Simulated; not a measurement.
**In2O (built on the sites of a database entry of Al2O): following an unstable mode**

Wanted: the energy along a soft mode of In2O (built on the sites of a database entry of Al2O) and the structure at the end.

Program: an electronic-structure code. Level of theory: DFT PBE+D4, scalar-relativistic, plane waves, PAW. Results are calculated unless marked as measured.

The structure was built from a prototype and need not be the compound's stable phase.

## 1. Starting point

Symmetry: Fm-3m, No. 225, cubic system. The conventional cell has a = 6.338 Å, b = 6.338 Å, c = 6.338 Å, α = 90.00°, β = 90.00°, γ = 90.00°. Nearest to In lie 4 O at 2.74 Å. Nearest to O lie 8 In at 2.74 Å. Farther neighbours and most contacts between anions are not listed.

## 2. Phonons on a q mesh

The cell comes from relaxations at this level that are not shown. Stability and thermal properties need the whole zone. Linear response on a 4×4×4 q mesh gives force constants as far as a supercell of that size would.

File input.yaml:

```yaml
crystal:
  lattice:
    - [0.0, 3.1691648939, 3.1691648939]
    - [3.1691648939, 0.0, 3.1691648939]
    - [3.1691648939, 3.1691648939, 0.0]
  atoms:
    - { symbol: In, position: [0.25, 0.25, 0.25] }
    - { symbol: In, position: [0.75, 0.75, 0.75] }
    - { symbol: O, position: [0.0, 0.0, 0.0] }
kpoints:
  mp_grid: { grid: [12, 12, 12] }
hamiltonian:
  xc: pbe
  dispersion: d4
scf:
  occupations: { method: methfessel_paxton, width: 0.2 }
output:
  eigenvalues: true
phonons:
  method: dfpt
  qmesh: [4, 4, 4]
  temperatures: { t_max: 1000, t_step: 50 }
  qpath:
    path:
      - [[0.0, 0.0, 0.0], [0.5, 0.0, 0.5], [0.625, 0.25, 0.625]]
      - [[0.375, 0.375, 0.75], [0.0, 0.0, 0.0], [0.5, 0.5, 0.5], [0.5, 0.25, 0.75], [0.5, 0.0, 0.5]]
    npoints: 10
```

Command:

```bash
> dft run input.yaml --threads 8 --pin off --max-ram 14336MiB --backend cpu --events-out ev --progress --plain --runs-dir out
```

Numbers of over 12 decimals in the logs are rounded to 6 here.

What it wrote:

```text
Warning: phonons: the dynamical matrix that this run interpolates holds no multipole term above the dipole-dipole one, and a site of this crystal is no centre of inversion, so its interpolated transverse optical and acoustic branches and sound speeds can stay off near Gamma, and the density of states and the thermodynamics with them. What a run solves at a wave vector of phonons.qpoints, Gamma apart, where the deck admits one, is free of this, and under fd what a larger phonons.supercell samples
Engine: dft, x86_64-unknown-linux-gnu
Pseudopotentials: kind: paw
Pseudopotential: In, paw, valence charge 13, recommended cutoff 420 eV (normal), In.paw
Pseudopotential: O, paw, valence charge 6, recommended cutoff 420 eV (normal), O.paw
Functional definition: PBE
  parameter kappa = 0.804
  parameter beta = 0.066725
  exchange = pbe_x(kappa = kappa, mu = beta*pi^2/3)
  correlation = pbe_c(beta = beta)
Crystal: 3 atoms, lattice volume = 63.660 Å³
Basis set: ecut = 420 eV, 1243 PW (Γ), exchange–correlation on 60×60×60 points (8 copies of the dense FFT grid, shifted against one another)
Bands: 20, of which v1, the nominal top of the filled ones, is band 16 counted from 1 (15 counted from 0)
Symmetry: 48 space group operations
k-points: 72 of 1728
Non-local potential: In, projectors of the file, l = 0: 2, l = 1: 2, l = 2: 2, l = 3: 2
Non-local potential: O, projectors of the file, l = 0: 2, l = 1: 2, l = 2: 1
PAW form: soft (Blöchl's): semilocal exchange-correlation on the pseudo side does not see the compensation charge
PAW one-centre angular grid: In, 590 points (default); XC on 64 Gauss nodes
PAW one-centre angular grid: O, 110 points (default); XC on 64 Gauss nodes
Initial density: superposition of atomic densities (neutral atoms: chi_scale 0, normalization atom), corrected by the library's trained network
Initial wavefunctions: pseudopotential atomic-orbital guess
Functional: x = pbe(κ = 0.804, μ = 0.219515), c = pbe(β = 0.066725)
SCF iter   1: F=—  HF=-11761.941182 eV  |F-HF|=—  |Δ(HF+E_count)|=         —  Δρ=1.98e-3  dr2=4.25e-3  ethr=1.77e-3  ⟨swp⟩=5.2  Hψ=6385  notcnv=0
preconditioner: auto → Kerker (q_TF=auto, 2.433 Å⁻¹)  [metal: Δε(μ)=0.026 eV  Ē_g=14.243 eV  σ=0.200 eV  W_gap=0.11  n_scr=14 (ndim 8)  ℏωp=26.3 eV  f_vac=0.007  D(μ)=1.32/eV (n_scr^D=8)]
SCF iter   2: F=—  HF=-11761.939478 eV  |F-HF|=—  |Δ(HF+E_count)|=   1.70e-3  S|Δr|=    0.00e0  Δρ=1.40e-3  dr2=1.69e-3  ethr=1.33e-5  ⟨swp⟩=2.2  Hψ=2805  notcnv=0
SCF iter   3: F=—  HF=-11761.939737 eV  |F-HF|=—  |Δ(HF+E_count)|=   2.58e-4  S|Δr|=    0.00e0  Δρ=5.48e-4  dr2=4.00e-4  ethr=5.29e-6  ⟨swp⟩=1.1  Hψ=1444  notcnv=0
SCF iter   4: F=—  HF=-11761.939775 eV  |F-HF|=—  |Δ(HF+E_count)|=   3.79e-5  S|Δr|=    0.00e0  Δρ=2.95e-4  dr2=1.28e-4  ethr=1.25e-6  ⟨swp⟩=2.1  Hψ=2478  notcnv=0
SCF iter   5: F=—  HF=-11761.939821 eV  |F-HF|=—  |Δ(HF+E_count)|=   4.64e-5  S|Δr|=    0.00e0  Δρ=9.93e-5  dr2=8.46e-6  ethr=4.01e-7  ⟨swp⟩=2.6  Hψ=2535  notcnv=0
SCF iter   6: F=—  HF=-11761.939825 eV  |F-HF|=—  |Δ(HF+E_count)|=   4.20e-6  S|Δr|=    0.00e0  Δρ=2.21e-5  dr2=4.76e-7  ethr=2.64e-8  ⟨swp⟩=3.0  Hψ=2593  notcnv=0
SCF iter   7: F=—  HF=-11761.939825 eV  |F-HF|=—  |Δ(HF+E_count)|=   2.05e-7  S|Δr|=    0.00e0  Δρ=6.49e-6  dr2=2.31e-8  ethr=1.49e-9  ⟨swp⟩=2.0  Hψ=2523  notcnv=0
SCF iter   8: F=—  HF=-11761.939825 eV  |F-HF|=—  |Δ(HF+E_count)|=   5.83e-9  S|Δr|=    0.00e0  Δρ=2.39e-6  dr2=1.96e-9  ethr=7.22e-11  ⟨swp⟩=2.0  Hψ=2066  notcnv=0
SCF iter   9: F=—  HF=-11761.939825 eV  |F-HF|=—  |Δ(HF+E_count)|=  7.95e-10  S|Δr|=    0.00e0  Δρ=2.11e-7  dr2=1.79e-11  ethr=6.14e-12  ⟨swp⟩=2.0  Hψ=2346  notcnv=0
SCF iter  10: F=-11761.939825 eV  HF=-11761.939825 eV  |F-HF|=5.46e-12  |Δ(HF+E_count)|=  2.36e-11  S|Δr|=    0.00e0  Δρ=2.67e-8  dr2=3.09e-13  ethr=1.00e-12  ⟨swp⟩=5.8  Hψ=6087  notcnv=0
SCF 1 converged in 10 iterations: F = -11761.939825 eV  dr2 = 3.09e-13
  greatest PAW one-centre occupation: 0.983 electrons in one spin orbital (limit 2), on the In atom at site 1 (counted from 0), in its partial waves of l = 2
Initial density: read from a saved state, or passed on in memory by an earlier SCF of this step, an earlier step, the calling program or the single point that the run made first
iter 1 solved again at ethr=9.85e-8 eV; its pass at ethr=3.10e-3 eV (dr2=3.15e-5 eV) is discarded
SCF iter   1: F=—  HF=-11761.939824 eV  |F-HF|=—  |Δ(HF+E_count)|=         —  Δρ=4.54e-7  dr2=6.74e-11  ethr=9.85e-8  ⟨swp⟩=3.1  Hψ=10482  notcnv=0
eigensolver tolerance schedule: the retry pair's looser diagonalisation over-reported the residual by 467744.80 of it (diagonalisation noise at an unbounded share of the residual, at the tolerance the schedule requests for it); recorded, not acted on — ethr = c·dr2/N_el stays at c = 1.0e-1
preconditioner: auto → LDOS  [metal: Δε(μ)=0.026 eV  Ē_g=14.225 eV  σ=0.200 eV  W_gap=0.11  n_scr=14 (ndim 8)  ℏωp=26.3 eV  f_vac=0.016  D(μ)=1.29/eV (n_scr^D=8)  β→1.0]
SCF iter   2: F=—  HF=-11761.939825 eV  |F-HF|=—  |Δ(HF+E_count)|=   8.78e-7  S|Δr|=    0.00e0  Δρ=8.01e-7  dr2=2.44e-10  ethr=1.00e-12  ⟨swp⟩=3.6  Hψ=3681  notcnv=0
SCF iter   3: F=—  HF=-11761.939825 eV  |F-HF|=—  |Δ(HF+E_count)|=  1.16e-10  S|Δr|=    0.00e0  Δρ=2.78e-7  dr2=2.62e-11  ethr=1.00e-12  ⟨swp⟩=2.0  Hψ=2160  notcnv=0
SCF iter   4: F=—  HF=-11761.939825 eV  |F-HF|=—  |Δ(HF+E_count)|=  1.09e-11  S|Δr|=    0.00e0  Δρ=1.89e-7  dr2=1.21e-11  ethr=1.00e-12  ⟨swp⟩=1.0  Hψ=1440  notcnv=0
SCF iter   5: F=-11761.939825 eV  HF=-11761.939825 eV  |F-HF|=5.46e-12  |Δ(HF+E_count)|=  7.28e-12  S|Δr|=    0.00e0  Δρ=4.94e-8  dr2=7.93e-13  ethr=1.00e-12  ⟨swp⟩=2.4  Hψ=3309  notcnv=0
SCF 2 converged in 5 iterations: F = -11761.939825 eV  dr2 = 7.93e-13
phonons: the bands overlap, so this run is a metal and interpolates without the dipole-dipole term. If the crystal is really an insulator or semiconductor, its LO-TO splitting is missing
NSCF: frozen V_eff on 72 k-points
NSCF: frozen V_eff on 163 k-points
DFPT response loops at q = (0, 0, 0) (fractional): preconditioner auto → Kerker (q_TF=auto, 2.433 Å⁻¹) (partly filled bands, converged f_vac=0.016); β = 1.00, the filter's whole step (`scf.mixing.beta` (0.50) is not read by the response loops under this deck's `scf.mixing.preconditioner`; to damp them name `kerker` or `kerker_dos`, under which they read `scf.mixing.beta`, and type it under 1.00, their step now; both keys bind the ground state too); Broyden in place of MSR1
NSCF: frozen V_eff on 1872 k-points
DFPT response loops at q = (0, 0, 0.25) (fractional): mixed as the last ones told, above
NSCF: frozen V_eff on 952 k-points
DFPT response loops at q = (0, 0, -0.5) (fractional): mixed as the last ones told, above
NSCF: frozen V_eff on 1020 k-points
DFPT response loops at q = (0, 0.25, 0.25) (fractional): mixed as the last ones told, above
NSCF: frozen V_eff on 3456 k-points
DFPT response loops at q = (0, 0.25, -0.5) (fractional): mixed as the last ones told, above
NSCF: frozen V_eff on 1872 k-points
DFPT response loops at q = (0, 0.25, -0.25) (fractional): mixed as the last ones told, above
NSCF: frozen V_eff on 560 k-points
DFPT response loops at q = (0, -0.5, -0.5) (fractional): mixed as the last ones told, above
NSCF: frozen V_eff on 1020 k-points
DFPT response loops at q = (0.25, -0.5, -0.25) (fractional): mixed as the last ones told, above
SCF converged after 10 iterations
Stability not checked: this state was not tested for a lower state beside it, because cold or Methfessel-Paxton smearing, or corrected tetrahedra, fill the levels in a way that the test cannot read (fill_not_monotonic; see scf.lower_state_search)
Free energy (F): -11761.939825 eV
Harris-Foulkes:  -11761.939825 eV  (|F-HF|=5.46e-12)
Internal energy: -11761.942175 eV  (E = F + TS)
E sigma→0 (E₀):  -11761.940413 eV
Entropy (-TS):   0.002350 eV (0.783 meV/atom)
Fermi energy:    8.731511 eV
--- Per-component energies (eV) ---
  E_band       = -72.717214
  E_kinetic    = 652.555808
  E_local      = -2574.683497  (includes V_loc(G=0)·N_el)
  E_nonlocal   = 780.398301
  E_hartree    = 995.183132
  E_xc         = -505.744301
  E_vxc        = -293.642357  (∫ρ·V_xc dr)
  E_paw        = -8458.420508  (= ΣΔE_a)
  E_vpaw       = -627.714060  (= ΣTr[D̂ρ^β])
  E_aug_tail   = 0.002338  (compensation charges beyond the density's cutoff)
  E_ewald      = -2650.405780
  E_disp       = -0.827667  (pairwise vdW)
  E_smearing   = 0.002350  (= −TS)
  E_closure    = 0.000000  (closes the sum)
  Σ components = -11761.939825   (vs F -11761.939825, Δ=0.00e0)
--- Band table (eV; the first three rows and the last of 72) ---
  k-point 0: bands = [... 12 lower, 6.2380, 6.2380, 6.2380, 10.5573, 10.6754, 10.6754, 10.6754, 15.5330]
  k-point 1: bands = [... 12 lower, 6.2097, 6.2097, 6.2105, 9.4982, 10.7504, 10.7504, 11.7994, 15.2745]
  k-point 2: bands = [... 12 lower, 6.0433, 6.1365, 6.1365, 8.6939, 10.9478, 10.9478, 12.7020, 14.8039]
  k-point 71: bands = [... 12 lower, 3.3325, 4.7420, 8.3394, 8.3394, 8.8130, 9.2063, 13.5763, 13.5763]
--- Phonons (Γ-DFPT): 2 representative perturbations + reference (Σ response iterations 6) ---
  ASR residual: 3.987e-5 → 0.000e0 eV/Å²; symmetrization residual: 2.646e-6 eV/Å²
  pairwise dispersion correction: d4 (s6 = 1.0, s8 = 0.95948085, s9 = 1.0, a1 = 0.38574991, a2_bohr = 4.80688534), with the weights of each atom's references fixed at the reference crystal's, and the forces and stress that the weights' published response gives there kept as a pressure on the atom's counted neighbours (hamiltonian.dispersion)
  ASR residual per site (eV/Å²): 3.99e-5 3.99e-5 1.03e-5
  Γ frequencies (cm⁻¹): -119.13 -119.13 -119.13 0.00 0.00 0.00 103.03 103.03 103.03
--- Phonons (arbitrary-q DFPT): 8 irreducible q on the 4×4×4 mesh ---
  q = [0.0000, 0.0000, 0.0000] (star 1, of the zone-centre solve; hermiticity 2.17e-6, symmetrization 2.73e-12): -119.13 -119.13 -119.13 -0.00 0.00 0.00 103.03 103.03 103.03
  q = [0.0000, 0.0000, 0.2500] (star 8, 2 solved perturbations on 936 of 1728 k-point pairs; hermiticity 3.20e-6, symmetrization 5.79e-12): -178.00 -158.01 -158.01 29.24 29.24 45.58 95.09 95.09 99.76
  q = [0.0000, 0.0000, -0.5000] (star 4, 2 solved perturbations on 476 of 1728 k-point pairs; hermiticity 8.42e-7, symmetrization 9.46e-11): -277.29 -200.80 -200.80 64.20 64.20 72.07 72.07 76.19 85.01
  q = [0.0000, 0.2500, 0.2500] (star 6, 4 solved perturbations in 1608 linear systems a pass and spin channel, the states on 510 of 1728 k-point pairs; hermiticity 2.08e-6, symmetrization 1.70e-12): -207.39 -207.39 -53.01 -33.49 -33.49 59.24 83.85 110.27 110.27
  q = [0.0000, 0.2500, -0.5000] (star 24, 4 solved perturbations in 5328 linear systems a pass and spin channel, the states on 1728 of 1728 k-point pairs; hermiticity 1.89e-6, symmetrization 7.80e-11): -280.19 -229.74 -214.66 -30.41 -12.50 23.85 103.14 104.67 111.37
  q = [0.0000, 0.2500, -0.2500] (star 12, 4 solved perturbations in 2892 linear systems a pass and spin channel, the states on 936 of 1728 k-point pairs; hermiticity 1.50e-6, symmetrization 1.06e-12): -274.72 -221.96 -175.42 -42.54 61.60 70.82 75.46 81.17 115.26
  q = [0.0000, -0.5000, -0.5000] (star 3, 4 solved perturbations in 886 linear systems a pass and spin channel, the states on 280 of 1728 k-point pairs; hermiticity 1.42e-6, symmetrization 2.45e-10): -285.52 -285.52 -186.52 -56.60 -43.34 -43.34 115.05 115.05 125.21
  q = [0.2500, -0.5000, -0.2500] (star 6, 4 solved perturbations in 1544 linear systems a pass and spin channel, the states on 510 of 1728 k-point pairs; hermiticity 1.44e-6, symmetrization 1.27e-10): -279.70 -279.70 -229.66 -53.82 -45.04 71.66 71.66 118.20 123.03
  sum rule: each row above includes the acoustic sum rule's correction from the zone centre's row sums; it moved no ω² by more than (0.42 cm⁻¹)²
  mesh force constants: q→R imaginary residual 9.12e-18; ASR residual 3.987e-5 → 0.000e0 eV/Å²; symmetrization residual 2.665e-15 eV/Å²
  interpolated dispersion: 62 rows × 9 modes
  density of states and harmonic sums: on the 20×20×20 q-mesh, interpolated from the force constants of a 4×4×4 supercell (no non-analytic term)
  largest difference from the sums on the solved wave vectors: F 3.15e-2 eV, S 4.02e-5 and C_V 8.68e-6 eV/K
  zero-point energy: 0.023256 eV/cell   skipped modes (ω ≤ 0): 1129, of them read as no rigid motion or as one in doubt: 1126 (4.399e0 modes/cell left out, lowest -291.84 cm⁻¹)   left out of the sums: 4.89e-1 of the cell's modes: C_V's classical limit lies that fraction below 3 k_B per atom; for a crystal, a wire or a layer, F and S can be off by more, and a phonons.interpolated_qmesh denser along its periods is the remedy for the sampling
```

It took 3.2 min on 8 threads of Intel Xeon Platinum 8488C (Sapphire Rapids), shared host; peak memory 5.4 GiB.

Reading the cycles: dr2 is the Hartree energy of the density residual (eV), the measure of convergence; HF is the Harris–Foulkes estimate of the energy, which meets the free energy F at convergence.

Numbers from this step:

```
volume per atom                                         : 21.22 Å³
gap on the k-mesh                                       : 0 eV
sum-rule residual before enforcement                    : 3.99e-5 eV/Å²
lowest frequency on the path                            : -291.8 cm⁻¹
point group                                             : m-3m
highest frequency on the path or at a solved wavevector : 125.2 cm⁻¹
highest optical mode at the zone centre (no LO-TO term) : 103.0 cm⁻¹
lowest optical zone-centre mode                         : -119.1 cm⁻¹
lowest mode on the q mesh (acoustic modes at Γ apart)   : -285.5 cm⁻¹
```

Frequencies (cm⁻¹) solved at each irreducible wavevector; negative means imaginary. Frequencies by wavevector, by row:

```csv
q in reciprocal lattice units,star,mode 1,mode 2,mode 3,mode 4,mode 5,mode 6,mode 7,mode 8,mode 9
0 0 0,1,-119.1,-119.1,-119.1,0,0,0,103,103,103
0 0 0.25,8,-178,-158,-158,29.2,29.2,45.6,95.1,95.1,99.8
0 0 -0.5,4,-277.3,-200.8,-200.8,64.2,64.2,72.1,72.1,76.2,85
0 0.25 0.25,6,-207.4,-207.4,-53,-33.5,-33.5,59.2,83.8,110.3,110.3
0 0.25 -0.5,24,-280.2,-229.7,-214.7,-30.4,-12.5,23.9,103.1,104.7,111.4
0 0.25 -0.25,12,-274.7,-222,-175.4,-42.5,61.6,70.8,75.5,81.2,115.3
0 -0.5 -0.5,3,-285.5,-285.5,-186.5,-56.6,-43.3,-43.3,115,115,125.2
0.25 -0.5 -0.25,6,-279.7,-279.7,-229.7,-53.8,-45,71.7,71.7,118.2,123
```

Interpolated from a 4×4×4 q mesh. The phonon branches at the labelled points (cm⁻¹):

```csv
point,branch 1,branch 2,branch 3,branch 4,branch 5,branch 6,branch 7,branch 8,branch 9
Γ,-119,-119,-119,0,0,0,103,103,103
halfway,-207,-207,-53,-34,-34,59,84,110,110
X,-286,-286,-186,-57,-43,-43,115,115,125
halfway,-288,-272,-209,-56,-38,-35,112,113,124
U,-287,-253,-239,-54,-18,19,105,107,121
jump to K,-287,-253,-239,-54,-18,19,105,107,121
halfway,-236,-167,-150,-34,55,64,80,86,112
Γ,-119,-119,-119,0,0,0,103,103,103
halfway,-178,-158,-158,29,29,46,95,95,100
L,-277,-201,-201,64,64,72,72,76,85
halfway,-286,-242,-207,-25,-10,72,73,105,110
W,-280,-280,-230,-54,-45,72,72,118,123
halfway,-291,-259,-227,-56,-44,12,104,117,124
X,-286,-286,-186,-57,-43,-43,115,115,125
```

The phonon branches as a text plot (rows in cm⁻¹):

```
    117 |    *********************                    ***********
     99 |****   *        ****    ***************   ****     ***
     82 |   ****            ******            ******       *
     64 |    ***             ****             **************
     47 |   *              **   ****        ****   **       *
     30 |  *    *          *      ***     ****      **       *
     12 | *               *         **  ****         *
     -5 |**              *           ****             *
    -22 |  ****  *      ***      ****                 **      *
    -40 |    ************   *****                      **********
    -57 |      *    ********                             ********
    -75 |   *
    -92 |  *    *
   -109 | *                         **
   -127 |**      *                *********
   -144 |  *                    **  *      *
   -161 |   *     **           **           *
   -179 |    **     **       **   **        ***
   -196 |             *     *  * *             *******         **
   -214 |      *       *   *                 *     ** ***     *
   -231 |       *       * *  ** *             *      *   *** *
   -248 |        *       **                           **    **
   -266 |         **   **  **  *               **       *  *  *
   -283 |           ***********                  ****************
         Γ           X  U|K            Γ         L        W     X
```

Symmetry leaves 8 wavevectors to solve. The lowest mode among them, the acoustic zeros apart, lies at q = (0, -0.5, -0.5) and is imaginary, 285.5i cm⁻¹, so the energy falls along it. Between them the interpolated path dips to 292i cm⁻¹.

## 3. The mode frozen in, largest atomic shift 0 Å

The mode followed lies at q = (0, -0.5, -0.5) with frequency 285.5i cm⁻¹ and is 2-fold degenerate, the softest among the wavevectors solved. At small amplitude the distorted cell has space group no. 11 by a symmetry search on the positions. The undistorted cell that holds it gives the zero of energy on the same k mesh.

System of this step: In2O (built on the sites of a database entry of Al2O). The structure is cubic, space group Fm-3m (No. 225). Conventional cell: a = 6.338 Å, b = 6.338 Å, c = 6.338 Å, α = 90.00°, β = 90.00°, γ = 90.00°. Nearest to In lie 4 O at 2.74 Å. O has 8 In at 2.74 Å nearest. Farther neighbours and most contacts between anions are not listed.

File input.yaml:

```yaml
crystal:
  lattice:
    - [0.0, -3.1691648939, -3.1691648939]
    - [0.0, 3.1691648939, -3.1691648939]
    - [6.3383297878, 0.0, 0.0]
  atoms:
    - { symbol: In, position: [0.0, 0.5, 0.75] }
    - { symbol: In, position: [0.5, 0.0, 0.25] }
    - { symbol: In, position: [0.0, 0.5, 0.25] }
    - { symbol: In, position: [0.5, 0.0, 0.75] }
    - { symbol: O, position: [0.0, 0.0, 0.0] }
    - { symbol: O, position: [0.5, 0.5, 0.5] }
kpoints:
  mp_grid: { grid: [8, 8, 6] }
hamiltonian:
  xc: pbe
  dispersion: d4
scf:
  occupations: { method: methfessel_paxton, width: 0.2 }
output:
  forces: true
  stress: true
  eigenvalues: true
```

What it wrote:

```text
[...]
Crystal: 6 atoms, lattice volume = 127.319 Å³
Basis set: ecut = 420 eV, 2477 PW (Γ), exchange–correlation on 60×60×90 points (8 copies of the dense FFT grid, shifted against one another)
Bands: 39, of which v1, the nominal top of the filled ones, is band 32 counted from 1 (31 counted from 0)
Symmetry: 32 space group operations
[...]
k-points: 60 of 384
[...]
k-point 0: bands = [... 28 lower, 6.2444, 6.7754, 7.1032, 8.7999, 10.5566, 10.6747, 10.6747, 10.6757, ... 3 higher]
  k-point 1: bands = [... 28 lower, 6.3101, 6.8706, 7.0850, 9.0639, 9.3705, 10.6932, 10.6932, 11.2018, ... 3 higher]
  k-point 2: bands = [... 28 lower, 6.4900, 6.9613, 7.1614, 8.3914, 9.8725, 10.7641, 10.7641, 11.0633, ... 3 higher]
  k-point 59: bands = [... 28 lower, 8.3425, 8.3425, 8.3425, 8.3425, 8.8128, 8.8128, 9.2092, 9.2092, ... 3 higher]
[key lines of the parts left out:]
SCF converged after 7 iterations
Free energy (F): -23523.880884 eV
Fermi energy:    8.733556 eV
P = ⅓ Tr σ = -0.0099 GPa (-0.099 kbar)
```

It took 1.5 s on 8 threads; peak memory 0.72 GiB.

This step gave:

```yaml
pressure: -0.009874 GPa
energy_from_the_undistorted_cell: 0 meV/atom
```

The run ends at a pressure of -0.01 GPa.

[end of part 1 of 3]

[Logs are printed without paths, hosts, clocks, repeated set-up lines and the standing remarks that a program may print on its own settings, such as how far it seeks lower states.]

[Hosts, paths, dates, database ids (printed as entryN), source tags and the programs' standing remarks are cut or masked in the printed files.]
